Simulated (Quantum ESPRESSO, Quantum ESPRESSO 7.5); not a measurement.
# MoSi2N4, 1 layer against a metal electrode: a series in the charge of the slab

What law, if any, do the results for MoSi2N4, 1 layer against a metal electrode follow against the charge of the slab?

Calculated with Quantum ESPRESSO 7.5; plane-wave DFT, PBE, GBRV ultrasoft pseudopotentials (geometry by pw.x at PBE-D3(BJ), GBRV ultrasoft).

### 1. Starting point

The cell holds 7 atoms: 4 N, 2 Si and 1 Mo. Its edges and angles: a = 2.920 Å, b = 2.920 Å, c = 22.862 Å, α = 90.0°, β = 90.0°, γ = 120.0°. It derives from MoSi2N4. Vacuum lies along c.

As a file:

```cif
data_structure
_symmetry_space_group_name_H-M 'P 1'
_symmetry_Int_Tables_number 1
_cell_length_a 2.9200
_cell_length_b 2.9200
_cell_length_c 22.8618
_cell_angle_alpha 90.000
_cell_angle_beta 90.000
_cell_angle_gamma 120.000
_cell_volume 168.81
loop_
_atom_site_label
_atom_site_type_symbol
_atom_site_fract_x
_atom_site_fract_y
_atom_site_fract_z
_atom_site_occupancy
N1 N 0.00000 0.00000 0.34993 1
Si2 Si 0.33333 0.66667 0.37046 1
N3 N 0.33333 0.66667 0.44701 1
Mo4 Mo 0.00000 0.00000 0.50000 1
N5 N 0.33333 0.66667 0.55299 1
Si6 Si 0.33333 0.66667 0.62954 1
N7 N 0.00000 0.00000 0.65007 1
```

Set-up: The slab is relaxed neutral under PBE-D3(BJ), then held. ESM with bc3: vacuum below and a metal electrode about 6 Å above the top atoms. Fermi-Dirac smearing of 0.004 Ry and a dense mesh. Charges are set per cell from the starting area.

Members 2, 3, 4.5, 6, 7 and 8 took the same steps and show in the table alone.

### 2. Relaxing cell and ions of the reference

What the set-up leaves free in this member is relaxed.

ref.relax.in reads:

```
&control
  prefix = 'ref.relax'
  outdir = './out'
  pseudo_dir = './pseudo'
  nstep = 80
  forc_conv_thr = 0.0004
  calculation = 'vc-relax'
  etot_conv_thr = 1e-06
/
&system
  ibrav = 0
  nat = 7
  ntyp = 3
  ecutwfc = 50
  ecutrho = 250
  vdw_corr = 'grimme-d3'
  dftd3_version = 4
  occupations = 'smearing'
  smearing = 'fd'
  degauss = 0.004
/
&electrons
  conv_thr = 1e-09
  mixing_beta = 0.4
  electron_maxstep = 120
  mixing_mode = 'plain'
/
&ions
/
&cell
  cell_dofree = '2Dxy'
  press_conv_thr = 0.3
/
ATOMIC_SPECIES
  N   14.0070  n_pbe_v1.2.uspp.F.UPF
  Si  28.0850  si_pbe_v1.uspp.F.UPF
  Mo  95.9500  mo_pbe_v1.uspp.F.UPF
CELL_PARAMETERS angstrom
  2.92000000000000 0.00000000000000 0.00000000000000
  -1.46000000000000 2.52879417905056 0.00000000000000
  0.00000000000000 0.00000000000000 22.86179061719779
ATOMIC_POSITIONS crystal
  N   0.000000000000 0.000000000000 0.349928845643
  Si  0.333333333300 0.666666666700 0.370462332678
  N   0.333333333300 0.666666666700 0.447009267662
  Mo  0.000000000000 0.000000000000 0.500000000000
  N   0.333333333300 0.666666666700 0.552990732338
  Si  0.333333333300 0.666666666700 0.629537667322
  N   0.000000000000 0.000000000000 0.650071154357
K_POINTS automatic
  12 12 1 0 0 0
```

Started as:

```
$ OMP_NUM_THREADS=1 mpirun -n 4 pw.x -nk 4 -in ref.relax.in > ref.relax.out
```

What it wrote:

```text
Program PWSCF v.7.5 starts
[citation notice left out]

     Parallel version (MPI & OpenMP), running on       4 processor cores
     Number of MPI processes:                 4
     Threads/MPI process:                     1

     MPI processes distributed on     1 nodes
[...]
Current dimensions of program PWSCF are:
     Max number of different atomic species (ntypx) = 10
     Max number of k-points (npk) =  40000
     Max angular momentum in pseudopotentials (lmaxx) =  4
     Message from routine setup:
     using ibrav=0 with symmetry is DISCOURAGED, use correct ibrav instead

     K-points division:     npool     =       4
     Subspace diagonalization in iterative solution of the eigenvalue problem:
     a serial algorithm will be used

     G-vector sticks info
     --------------------
     sticks:   dense  smooth     PW     G-vecs:    dense   smooth      PW
     Sum         517     421    121                75889    54555    9143

     Using Slab Decomposition

     bravais-lattice index     =            0
     lattice parameter (alat)  =       5.5180  a.u.
     unit-cell volume          =    1139.2084 (a.u.)^3
     number of atoms/cell      =            7
     number of atomic types    =            3
     number of electrons       =        42.00
     number of Kohn-Sham states=           25
     kinetic-energy cutoff     =      50.0000  Ry
     charge density cutoff     =     250.0000  Ry
     scf convergence threshold =      1.0E-09
     mixing beta               =       0.4000
     number of iterations used =            8  plain     mixing
     energy convergence thresh.=      1.0E-06
     force convergence thresh. =      4.0E-04
     press convergence thresh. =      3.0E-01
     Exchange-correlation= SLA  PW   PBE  PBE
                           (   1   4   3   4   0   0   0)
     nstep                     =           80

     celldm(1)=   5.518000  celldm(2)=   0.000000  celldm(3)=   0.000000
     celldm(4)=   0.000000  celldm(5)=   0.000000  celldm(6)=   0.000000

     crystal axes: (cart. coord. in units of alat)
               a(1) = (   1.000000   0.000000   0.000000 )
               a(2) = (  -0.500000   0.866025   0.000000 )
               a(3) = (   0.000000   0.000000   7.829380 )

     reciprocal axes: (cart. coord. in units 2 pi/alat)
               b(1) = (  1.000000  0.577350 -0.000000 )
               b(2) = (  0.000000  1.154701  0.000000 )
               b(3) = (  0.000000 -0.000000  0.127724 )

     PseudoPot. # 1 for N  read from file:
     ./pseudo/n_pbe_v1.2.uspp.F.UPF
     Pseudo is Ultrasoft + core correction, Zval =  5.0
     Generated by new atomic code, or converted to UPF format
     Using radial grid of  729 points,  4 beta functions with:
                l(1) =   0
                l(2) =   0
                l(3) =   1
                l(4) =   1
     Q(r) pseudized with  8 coefficients,  rinner =    0.900   0.900   0.900

     PseudoPot. # 2 for Si read from file:
     ./pseudo/si_pbe_v1.uspp.F.UPF
     Pseudo is Ultrasoft + core correction, Zval =  4.0
     Generated by new atomic code, or converted to UPF format
     Using radial grid of  899 points,  6 beta functions with:
                l(1) =   0
                l(2) =   0
                l(3) =   1
                l(4) =   1
                l(5) =   2
                l(6) =   2
     Q(r) pseudized with  8 coefficients,  rinner =    0.900   0.900   0.900
                                                       0.900   0.900

     PseudoPot. # 3 for Mo read from file:
     ./pseudo/mo_pbe_v1.uspp.F.UPF
     Pseudo is Ultrasoft + core correction, Zval = 14.0
     Generated by new atomic code, or converted to UPF format
     Using radial grid of  889 points,  6 beta functions with:
                l(1) =   0
                l(2) =   0
                l(3) =   1
                l(4) =   1
                l(5) =   2
                l(6) =   2
     Q(r) pseudized with  6 coefficients,  rinner =    1.000   1.000   1.000
                                                       1.000   1.000

     atomic species   valence    mass     pseudopotential
     N                 5.00    14.00700     N ( 1.00)
     Si                4.00    28.08500     Si( 1.00)
     Mo               14.00    95.95000     Mo( 1.00)

     12 Sym. Ops. (no inversion) found

   Cartesian axes

     site n.     atom                  positions (alat units)
         1        N      tau(   1) = (   0.0000000   0.0000000   2.7397260  )
         2        Si     tau(   2) = (  -0.0000000   0.5773503   2.9004905  )
         3        N      tau(   3) = (  -0.0000000   0.5773503   3.4998056  )
         4        Mo     tau(   4) = (   0.0000000   0.0000000   3.9146902  )
         5        N      tau(   5) = (  -0.0000000   0.5773503   4.3295748  )
         6        Si     tau(   6) = (  -0.0000000   0.5773503   4.9288898  )
         7        N      tau(   7) = (   0.0000000   0.0000000   5.0896543  )

     --------------------------------------------
     DFT-D3 Dispersion Correction (3-body terms):
     --------------------------------------------
       Reference C6 values for interpolation:

         atom   Coordination number   C6
         N          0.000            50.54
         N          0.994            44.25
         N          2.014            39.35
         N          2.990            31.16
         Si         0.000           635.71
         Si         0.951           540.53
         Si         1.944           466.25
         Si         2.941           443.01
         Si         3.868           299.55
         Mo         0.000          1691.79
         Mo         1.942          1004.01
         Mo        11.056           674.22

       Values used:

         atom   Coordination number  R0_AB[au]  C6      C8
         N          3.080            2.478     31.25    689.33
         Si         6.389            3.583    299.55  21425.58
         N          4.103            2.478     31.16    687.49
         Mo        12.385            3.547    674.22  77634.20
         N          4.103            2.478     31.16    687.49
         Si         6.389            3.583    299.55  21425.58
         N          3.080            2.478     31.25    689.33

         Molecular C6 ( Ry / a.u.^6 ) =      6767.36

     number of k points=    19  Fermi-Dirac smearing, width (Ry)=  0.0040
                       cart. coord. in units 2pi/alat
        k(    1) = (   0.0000000   0.0000000   0.0000000), wk =   0.0138889
        k(    2) = (   0.0000000   0.0962250   0.0000000), wk =   0.0833333
[...]
total energy              =    -239.69311744 Ry
     estimated scf accuracy    <       0.00038014 Ry

[...]
iteration #  8     ecut=    50.00 Ry     beta= 0.40
[...]
negative rho (up, down):  1.805E-03 0.000E+00

[...]
End of self-consistent calculation

[...]
the Fermi energy is     3.0108 ev

!    total energy              =    -239.69317824 Ry
     estimated scf accuracy    <          3.7E-10 Ry
     smearing contrib. (-TS)   =      -0.00000000 Ry
     internal energy E=F+TS    =    -239.69317824 Ry

     The total energy is F=E-TS. E is the sum of the following terms:
     one-electron contribution =   -2722.37569401 Ry
     hartree contribution      =    1370.65664127 Ry
     xc contribution           =     -50.23572074 Ry
     ewald contribution        =    1162.39207556 Ry
     DFT-D3 Dispersion         =      -0.13048031 Ry

     convergence has been achieved in   8 iterations

     negative rho (up, down):  1.805E-03 0.000E+00

     Forces acting on atoms (cartesian axes, Ry/au):

     atom    1 type  1   force =     0.00000000    0.00000000   -0.01149539
     atom    2 type  2   force =     0.00000000    0.00000000   -0.01646631
     atom    3 type  1   force =     0.00000000    0.00000000    0.00265201
     atom    4 type  3   force =     0.00000000    0.00000000    0.00000000
     atom    5 type  1   force =     0.00000000    0.00000000   -0.00265201
     atom    6 type  2   force =     0.00000000    0.00000000    0.01646631
     atom    7 type  1   force =    -0.00000000    0.00000000    0.01149539

     Total force =     0.028647     Total SCF correction =     0.000046

     Computing stress (Cartesian axis) and pressure

     negative rho (up, down):  1.805E-03 0.000E+00
          total   stress  (Ry/bohr**3)                   (kbar)     P=       12.71
  -0.00001111  -0.00000000  -0.00000000           -1.63       -0.00       -0.00
  -0.00000000  -0.00001111   0.00000000           -0.00       -1.63        0.00
   0.00000000   0.00000000   0.00028141            0.00        0.00       41.40

     Energy error            =      1.9E-03 Ry
     Gradient error          =      1.6E-02 Ry/Bohr
     Cell gradient error     =      1.6E+00 kbar

     number of scf cycles    =   3
     number of bfgs steps    =   2

     enthalpy           old  =    -239.6913109416 Ry
     enthalpy           new  =    -239.6931782359 Ry

     CASE: enthalpy          _new < enthalpy          _old

     new trust radius        =       0.0464990740 bohr
     new conv_thr            =       0.0000000004 Ry

     new unit-cell volume =   1110.68315 a.u.^3 (   164.58626 Ang^3 )
     density =      2.10004 g/cm^3

CELL_PARAMETERS (angstrom)
   2.883210519  -0.000000000   0.000000000
  -1.441605260   2.496933554   0.000000000
   0.000000000   0.000000000  22.861790617

ATOMIC_POSITIONS (crystal)
N                0.0000000000        0.0000000000        0.3474748362
Si               0.3333333333        0.6666666667        0.3700340992
N                0.3333333333        0.6666666667        0.4459779698
Mo               0.0000000000        0.0000000000        0.5000000000
N                0.3333333333        0.6666666667        0.5540220302
Si               0.3333333333        0.6666666667        0.6299659008
N               -0.0000000000       -0.0000000000        0.6525251638

[...]
NEW-OLD atomic charge density approx. for the potential
     New effective cutoffs (rho, wfc):  256.37   51.26

     negative rho (up, down):  1.764E-03 0.000E+00

     total cpu time spent up to now is       63.3 secs

     per-process dynamical memory:    91.7 Mb

[...]
!    total energy              =    -239.69451146 Ry
[...]
Total force =     0.019012     Total SCF correction =     0.000020
[...]
number of bfgs steps    =   3
[...]
new trust radius        =       0.0419258806 bohr
[...]
!    total energy              =    -239.69536332 Ry
[...]
Total force =     0.011297     Total SCF correction =     0.000009
[...]
number of bfgs steps    =   4
[...]
new trust radius        =       0.0349599080 bohr
[...]
!    total energy              =    -239.69587677 Ry
[...]
Total force =     0.003932     Total SCF correction =     0.000012
[...]
number of bfgs steps    =   5
[...]
new trust radius        =       0.0068755188 bohr
[...]
!    total energy              =    -239.69593113 Ry
[...]
Total force =     0.001218     Total SCF correction =     0.000014
[...]
number of bfgs steps    =   6
[...]
new trust radius        =       0.0017691815 bohr
[...]
!    total energy              =    -239.69593381 Ry
[...]
Total force =     0.000209     Total SCF correction =     0.000003
[...]
number of bfgs steps    =   7
[...]
new trust radius        =       0.0004647881 bohr
[...]
Self-consistent Calculation

     iteration #  1     ecut=    50.00 Ry     beta= 0.40
     Davidson diagonalization with overlap
     ethr =  1.00E-06,  avg # of iterations =  2.0

     Threshold (ethr) on eigenvalues was too large:
     Diagonalizing with lowered threshold

     Davidson diagonalization with overlap
     ethr =  1.81E-10,  avg # of iterations =  4.0

     negative rho (up, down):  1.736E-03 0.000E+00

     total cpu time spent up to now is      163.4 secs

     total energy              =    -239.69593384 Ry
     estimated scf accuracy    <       0.00000008 Ry

[...]
iteration #  7     ecut=    50.00 Ry     beta= 0.40
[...]
negative rho (up, down):  1.736E-03 0.000E+00

[...]
End of self-consistent calculation

          k = 0.0000 0.0000 0.0000 (  6853 PWs)   bands (ev):

   -59.1702 -33.2709 -32.8540 -32.8540 -16.7007 -16.6106 -13.9036 -12.5659
    -6.4678  -3.8490  -1.8995  -1.8995  -1.8416  -1.6577  -1.6577  -1.5181
    -1.5181  -0.2603  -0.2603  -0.1927   2.0519   5.0312   5.0312   5.3217
     5.3217

          k = 0.0000 0.0973 0.0000 (  6797 PWs)   bands (ev):

   -59.1617 -33.2572 -32.9221 -32.8686 -16.5845 -16.4991 -13.8033 -12.5537
    -6.3511  -3.8783  -2.3455  -2.2057  -1.8959  -1.8764  -1.7833  -1.6655
    -1.4972  -0.5290  -0.4047   0.0385   1.9698   4.8570   5.0032   5.2157
     5.5155

          k = 0.0000 0.1946 0.0000 (  6781 PWs)   bands (ev):

   -59.1383 -33.2198 -33.1052 -32.9082 -16.2449 -16.1725 -13.5316 -12.5259
    -6.0761  -4.0093  -3.4437  -3.3841  -2.4037  -2.1051  -2.1023  -1.4236
    -1.1964  -0.7801  -0.7580   0.0006   1.5951   4.7554   4.9459   5.2418
     5.9854

          k = 0.0000 0.2920 0.0000 (  6793 PWs)   bands (ev):

   -59.1062 -33.3485 -33.1681 -32.9619 -15.7116 -15.6586 -13.1704 -12.5068
    -5.9677  -5.0024  -4.6150  -3.9202  -2.8322  -2.4911  -2.4455  -1.1716
    -1.1312  -1.0582  -0.6878  -0.2097   1.1344   4.7742   4.9388   5.4615
     6.5151

          k = 0.0000 0.3893 0.0000 (  6801 PWs)   bands (ev):

   -59.0739 -33.5846 -33.1159 -33.0150 -15.0500 -15.0194 -12.8411 -12.5323
    -6.6950  -6.3366  -4.9807  -4.0068  -3.1701  -2.8383  -2.7628  -1.5313
    -1.4046  -0.8603  -0.3167  -0.1790   0.9914   4.7705   5.0637   5.4741
     6.4290

          k = 0.0000 0.4866 0.0000 (  6800 PWs)   bands (ev):

   -59.0501 -33.7533 -33.0774 -33.0535 -14.4054 -14.3927 -12.6703 -12.6303
    -7.5935  -7.3392  -4.8706  -4.0427  -3.6061  -3.0715  -2.9789  -1.7697
    -1.6902  -0.5051  -0.3195   0.1711   1.0801   4.6914   5.1621   5.2878
     6.0317

[...]
-2.0544  -1.9124
[key lines of the parts left out:]
total energy              =    -239.69593386 Ry
the Fermi energy is     3.0598 ev
convergence has been achieved in   9 iterations
```

Wall time 3.4 min (4 MPI ranks of Arm Neoverse V1, shared host); peak memory 0.72 GiB.

Relaxation path:

```tsv
step	energy less that of the first step (eV)	largest force (eV/Å)	volume (Å³)
1	0.0000	0.6925	168.81
2	-0.0366	0.4013	167.67
3	-0.0620	0.4234	165.94
4	-0.0802	0.2785	164.59
5	-0.0918	0.1419	164.24
6	-0.0988	0.0695	164.59
7	-0.0995	0.0199	164.93
8	-0.0995	0.0029	165.02
9	-0.0995	0.0004	165.02
10	-0.0977	0.0006	165.02
```

```tsv
cell as run	before	after	change
a (Å)	2.920	2.887	-1.1 %
b (Å)	2.920	2.887	-1.1 %
```

The atoms that moved most (Å, along periodic axes as changes of fractional coordinates times the final cell, across vacuum about the mean position):

```tsv
atom	dx	dy	dz	length
N7	0.000	0.000	0.097	0.097
N1	0.000	0.000	-0.097	0.097
Si6	0.000	0.000	0.043	0.043
Si2	0.000	0.000	-0.043	0.043
N5	0.000	0.000	0.041	0.041
N3	0.000	0.000	-0.041	0.041
```

 The last row is no step: it is a fresh SCF in the final cell with a new plane-wave basis, +2 meV from the row before.

Read from the output:

- free energy: -3261.2275 eV
- Fermi energy: 3.059 eV

(Continued in part 2 of 3.)

[Logs are printed without paths, hosts, clocks, repeated set-up lines and the standing remarks that a program may print on its own settings, such as how far it seeks lower states.]

[Hosts, paths, dates, database ids (printed as entryN), source tags and the programs' standing remarks are cut or masked in the printed files.]

[Maps of the electrostatic potential energy from the unnamed code leave out the sawtooth potential of an applied field or a dipole correction, so their vacuum need not be flat; planar profiles and work functions include it.]
